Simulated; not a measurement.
## Au(100) / 1 layer Al(100) / Au(100): conductance against the functional

Wanted: the least effort in the functional that serves for the transmission of Au(100) / 1 layer Al(100) / Au(100).

Calculated with an electronic-structure code; plane-wave DFT, LDA, PAW files; ballistic transport by layer matching (Landauer), zero bias, in the first sound run; inputs show where later runs differ.

This is a report of a sequence of runs, with most program output left out.

## Step 1: Set-up

The cell holds 10 atoms: 9 Au and 1 Al. Cell: a = 2.884 Å, b = 2.884 Å, c = 20.346 Å, α = 90.0°, β = 90.0°, γ = 90.0°. It derives from Au and Al. Regions: lead, 9 atoms (9 Au); films, 1 atom (1 Al). The structure is stacked along c, and the current runs across the ab planes.

## Step 2: Rung 1

This rung of a ladder sets the functional to lda, with a cutoff of 420 eV. Energies from -0.27 to 0.27 eV in steps of 0.036 eV cover the slope of the Fermi function at 300 K, so the program can form a conductance.

File input.yaml:

```yaml
crystal:
  lattice:
    - [2.8837582304, 0.0, 0.0]
    - [0.0, 2.8837582304, 0.0]
    - [0.0, 0.0, 20.3461663977]
  atoms:
    - { symbol: Au, position: [0.0, 0.0, 0.0501107914] }
    - { symbol: Au, position: [0.5, 0.5, 0.1503323742] }
    - { symbol: Au, position: [0.0, 0.0, 0.250553957] }
    - { symbol: Au, position: [0.5, 0.5, 0.3507755398] }
    - { symbol: Al, position: [0.0, 0.0, 0.4498892086] }
    - { symbol: Au, position: [0.5, 0.5, 0.5490028775] }
    - { symbol: Au, position: [0.0, 0.0, 0.6492244602] }
    - { symbol: Au, position: [0.5, 0.5, 0.749446043] }
    - { symbol: Au, position: [0.0, 0.0, 0.8496676258] }
    - { symbol: Au, position: [0.5, 0.5, 0.9498892086] }
kpoints:
  mp_grid: { grid: [11, 11, 2] }
hamiltonian:
  xc: lda
scf:
  occupations: { method: fermi_dirac, width: 0.1 }
output:
  transmission:
    leads: [[0, 1]]
    kmesh: [16, 16]
    e_range: [-0.27, 0.27]
    de: 0.036
```

Started as:

```bash
$ dft run input.yaml --threads 4 --pin off --max-ram 8192MiB --backend cpu --events-out ev --progress --plain --runs-dir out
```

It took 33 s on 4 threads of Arm Neoverse V1, shared host; peak memory 0.89 GiB; 2 min of CPU time.

Numbers from this step:

```yaml
free_energy: -116298.0112 eV
energy_at_zero_smearing: -116297.9622 eV
fermi_energy: 19.31 eV
cell_area: 8.316 Å²
step_of_the_lead_s_potential: 2.6 meV
ballistic_conductance_of_the_lead: 8.78e14 S/m²
estimated_errors_of_the_lead_s_conductance: 0, 8.8, 0.5 % (band edges, k-mesh, distance from neutral)
lead_conductance_per_cell: 0.9424 G₀
conductance_of_the_junction: 6.90e14 S/m²
junction_conductance_per_cell: 0.7406 G₀
estimated_errors_of_the_junction_s_conductance: 0.1, 0, 14.5, 0.3, 1.5 % (energy step, band edges, k-mesh, leads' steps, distance from neutral)
area_resistance_that_the_stack_adds_contact_term_taken_off_spin_by_spin: 0.3104 fΩ m²
```

Per spin. Transmission, zone mean against energy, zero at the Fermi level:

```tsv
energy (eV)	transmission, zone mean
-0.270	0.686
-0.234	0.689
-0.198	0.695
-0.162	0.673
-0.126	0.692
-0.090	0.715
-0.054	0.735
-0.018	0.743
0.018	0.746
0.054	0.741
0.090	0.742
0.126	0.755
0.162	0.770
0.198	0.772
0.234	0.784
0.270	0.789
```

Per spin. The open channels, zone mean, lead by energy, zero at the Fermi level:

```tsv
energy (eV)	open channels, zone mean, lead
-0.270	0.863
-0.234	0.879
-0.198	0.910
-0.162	0.910
-0.126	0.910
-0.090	0.941
-0.054	0.941
-0.018	0.941
0.018	0.941
0.054	0.941
0.090	0.973
0.126	0.973
0.162	0.973
0.198	0.973
0.234	0.973
0.270	0.973
```

Transmission over k1 and k2. At -0.0180 eV from the Fermi level (the log's summary may quote the solved energy on the other side of it).

Ten even steps from '_' (0.00) to '@' (1.14):
```
__%%%%########******########%%%%
__%%%%%%%%%%--======--%%%%%%%%%%
__##%%######%%%%%%%%%%######%%##
__##%%######################%%##
@@##%%########******########%%##
..##--%%######******######%%--##
__**==%%##****++++++****##%%==**
__**==%%##****++==++****##%%==**
__**==%%##****++++++****##%%==**
..##--%%######******######%%--##
@@##%%########******########%%##
__##%%######################%%##
__##%%######%%%%%%%%%%######%%##
__%%%%%%%%%%--======--%%%%%%%%%%
__%%%%########******########%%%%
__________@@..______..@@________
```
Columns: k1 (b1) from -0.5 to 0.438; rows upwards: k2 (b2) from -0.5 to 0.438.

The lead's potential steps by 2.6 meV from period to period, small in itself. The program estimates the junction's conductance to 14 % from the k-mesh, 1.5 % from the leads' distance from neutral and 0.3 % from their steps.

By hand: 1/G − 1/G_lead = 1/0.6900 − 1/0.8781 = 0.310 fΩ m² with G in 10¹⁵ S/m².

## Step 3: Rung 2

This rung of a ladder sets the functional to pbesol, with a cutoff of 420 eV.

This step: plane-wave DFT, PBEsol, PAW files; ballistic transport by layer matching (Landauer), zero bias.

Edit input.yaml of step 2 so:

```diff
@@ -19,3 +19,3 @@
 hamiltonian:
-  xc: lda
+  xc: pbesol
 scf:
```

Elapsed: 32 s, on 4 threads; peak memory 0.89 GiB; 2 min of CPU time.

Numbers from this step:

| Quantity | Value |
| --- | --- |
| free energy | -117589.0327 eV |
| energy at zero smearing | -117588.9842 eV |
| Fermi energy | 19.51 eV |
| estimated errors of the lead's conductance | 0, 8.8, 0.6 % (band edges, k-mesh, distance from neutral) |
| lead conductance per cell | 0.9419 G₀ |
| conductance of the junction | 6.82e14 S/m² |
| junction conductance per cell | 0.7322 G₀ |
| estimated errors of the junction's conductance | 0.1, 0, 15, 0.3, 1.5 % (energy step, band edges, k-mesh, leads' steps, distance from neutral) |
| area resistance that the stack adds (contact term taken off, spin by spin) | 0.3263 fΩ m² |

Per spin. The transmission, zone mean by energy, zero at the Fermi level:

```tsv
energy (eV)	transmission, zone mean
-0.270	0.682
-0.234	0.684
-0.198	0.687
-0.162	0.667
-0.126	0.685
-0.090	0.703
-0.054	0.726
-0.018	0.734
0.018	0.737
0.054	0.734
0.090	0.734
0.126	0.745
0.162	0.756
0.198	0.764
0.234	0.775
0.270	0.780
```

The conductance of the junction is 6.8e14 S/m², 1.1 % under the 6.9e14 S/m² of the last finished run, within the error estimates, leads' steps apart, of 14 and 15 %.

## Step 4: Rung 3

This rung of a ladder sets the functional to pbe, with a cutoff of 420 eV.

This step: plane-wave DFT, PBE, PAW files; ballistic transport by layer matching (Landauer), zero bias.

Edit input.yaml of step 3 so:

```diff
@@ -19,3 +19,3 @@
 hamiltonian:
-  xc: pbesol
+  xc: pbe
 scf:
```

Elapsed: 33 s, on 4 threads; peak memory 0.89 GiB; 2.1 min of CPU time.

Numbers from this step:

```
free energy                                                                : -118881.7677 eV
energy at zero smearing                                                    : -118881.7195 eV
Fermi energy                                                               : 19.71 eV
step of the lead's potential                                               : 2.8 meV
estimated errors of the lead's conductance                                 : 0, 8.8, 0.5 % (band edges, k-mesh, distance from neutral)
lead conductance per cell                                                  : 0.9424 G₀
conductance of the junction                                                : 6.87e14 S/m²
junction conductance per cell                                              : 0.7375 G₀
estimated errors of the junction's conductance                             : 0.1, 0, 14.5, 0.3, 1.3 % (energy step, band edges, k-mesh, leads' steps, distance from neutral)
area resistance that the stack adds (contact term taken off, spin by spin) : 0.3165 fΩ m²
```

The conductance of the junction is 6.9e14 S/m², 0.72 % over the 6.8e14 S/m² of the last finished run, within the error estimates, leads' steps apart, of 15 and 14 %.

## Step 5: Rung 4

This rung of a ladder sets the functional to rpbe, with a cutoff of 420 eV.

This step: plane-wave DFT, RPBE, PAW files; ballistic transport by layer matching (Landauer), zero bias.

Edit input.yaml of step 4 so:

```diff
@@ -19,3 +19,3 @@
 hamiltonian:
-  xc: pbe
+  xc: rpbe
 scf:
```

Wall time 32 s (4 threads); peak memory 0.9 GiB; 2 min of CPU time.

This step gave:

```yaml
free_energy: -119011.7942 eV
energy_at_zero_smearing: -119011.7463 eV
fermi_energy: 19.82 eV
step_of_the_lead_s_potential: 2.9 meV
lead_conductance_per_cell: 0.9425 G₀
conductance_of_the_junction: 6.84e14 S/m²
junction_conductance_per_cell: 0.7336 G₀
estimated_errors_of_the_junction_s_conductance: 0.1, 0, 14.6, 0.3, 1.3 % (energy step, band edges, k-mesh, leads' steps, distance from neutral)
area_resistance_that_the_stack_adds_contact_term_taken_off_spin_by_spin: 0.3243 fΩ m²
```

Per spin. Transmission, zone mean against energy, zero at the Fermi level:

```tsv
energy (eV)	transmission, zone mean
-0.270	0.682
-0.234	0.679
-0.198	0.659
-0.162	0.673
-0.126	0.693
-0.090	0.717
-0.054	0.730
-0.018	0.736
0.018	0.737
0.054	0.731
0.090	0.737
0.126	0.751
0.162	0.748
0.198	0.770
0.234	0.778
0.270	0.783
```

The conductance of the junction is 6.8e14 S/m², 0.52 % under the 6.9e14 S/m² of the last finished run, within the error estimates, leads' steps apart, of 14 and 15 %.

## Step 6: Rung 5, cutoff 500 eV

This rung of a ladder sets the functional to r2scan, with a cutoff of 500 eV.

This step: plane-wave DFT, r2SCAN, PAW files; ballistic transport by layer matching (Landauer), zero bias.

Edit input.yaml of step 5 so:

```diff
@@ -19,3 +19,3 @@
 hamiltonian:
-  xc: rpbe
+  xc: r2scan
 scf:
```

It took 53 s on 4 threads; peak memory 1.4 GiB.

This step gave:

| Item | Value |
| --- | --- |
| free energy | -119012.3836 eV |
| energy at zero smearing | -119012.3384 eV |
| Fermi energy | 19.59 eV |
| step of the lead's potential | 3.6 meV |
| ballistic conductance of the lead | 8.80e14 S/m² |
| estimated errors of the lead's conductance | 0, 8.6, 0.7 % (band edges, k-mesh, distance from neutral) |
| lead conductance per cell | 0.9443 G₀ |
| conductance of the junction | 6.66e14 S/m² |
| junction conductance per cell | 0.7143 G₀ |
| estimated errors of the junction's conductance | 0.1, 0, 15.1, 0.4, 2 % (energy step, band edges, k-mesh, leads' steps, distance from neutral) |
| area resistance that the stack adds (contact term taken off, spin by spin) | 0.3660 fΩ m² |

Per spin. Table of transmission, zone mean by energy, zero at the Fermi level:

```tsv
energy (eV)	transmission, zone mean
-0.270	0.667
-0.234	0.649
-0.198	0.644
-0.162	0.656
-0.126	0.676
-0.090	0.700
-0.054	0.710
-0.018	0.715
0.018	0.717
0.054	0.714
0.090	0.725
0.126	0.720
0.162	0.729
0.198	0.745
0.234	0.754
0.270	0.760
```

The conductance of the junction is 6.7e14 S/m², 2.6 % under the 6.8e14 S/m² of the last finished run, within the error estimates, leads' steps apart, of 15 and 15 %.

## Step 7: The ladder

Times are for 4 threads of Arm Neoverse V1, shared host. The series side by side:

```tsv
no.	rung	conductance of the junction (S/m²)	area resistance that the stack adds (contact term taken off, spin by spin) (fΩ m²)	time	memory (GiB)
1	lda	6.90e14	0.3104	33 s	0.89
2	pbesol	6.82e14	0.3263	32 s	0.89
3	pbe	6.87e14	0.3165	33 s	0.89
4	rpbe	6.84e14	0.3243	32 s	0.90
5	r2scan	6.66e14	0.3660	53 s	1.4
```

The runs together. Table of transmission, zone mean by energy, zero at the Fermi level:

```tsv
energy (eV)	lda	pbesol	pbe	rpbe	r2scan
-0.270	0.686	0.682	0.685	0.682	0.667
-0.234	0.689	0.684	0.682	0.679	0.649
-0.198	0.695	0.687	0.668	0.659	0.644
-0.162	0.673	0.667	0.676	0.673	0.656
-0.126	0.692	0.685	0.697	0.693	0.676
-0.090	0.715	0.703	0.719	0.717	0.700
-0.054	0.735	0.726	0.734	0.730	0.710
-0.018	0.743	0.734	0.741	0.736	0.715
0.018	0.746	0.737	0.741	0.737	0.717
0.054	0.741	0.734	0.735	0.731	0.714
0.090	0.742	0.734	0.740	0.737	0.725
0.126	0.755	0.745	0.756	0.751	0.720
0.162	0.770	0.756	0.739	0.748	0.729
0.198	0.772	0.764	0.775	0.770	0.745
0.234	0.784	0.775	0.782	0.778	0.754
0.270	0.789	0.780	0.787	0.783	0.760
```

## Step 8: What came out

| Property | Result |
| --- | --- |
| conductance, functional lda | 0.6900×10¹⁵ S/m² |
| conductance, functional pbesol | 0.6822×10¹⁵ S/m² |
| conductance, functional pbe | 0.6871×10¹⁵ S/m² |
| conductance, functional rpbe | 0.6835×10¹⁵ S/m² |
| conductance, functional r2scan | 0.6655×10¹⁵ S/m² |

**Reading.** Over the ladder the conductance spans 3.7 %. The choices span 3.7 % in the conductance and a factor of 1.7 in time; none of them is the reference. Spin-orbit coupling is left out, which matters for Au. The program's error estimate for the conductance, leads' steps apart, is near 15 %. Al(100) is stretched by 0.75 % in plane to fit Au(100).

[Logs are printed without paths, hosts, clocks, repeated set-up lines and the standing remarks that a program may print on its own settings, such as how far it seeks lower states.]

[Hosts, paths, dates, database ids (printed as entryN), source tags and the programs' standing remarks are cut or masked in the printed files.]
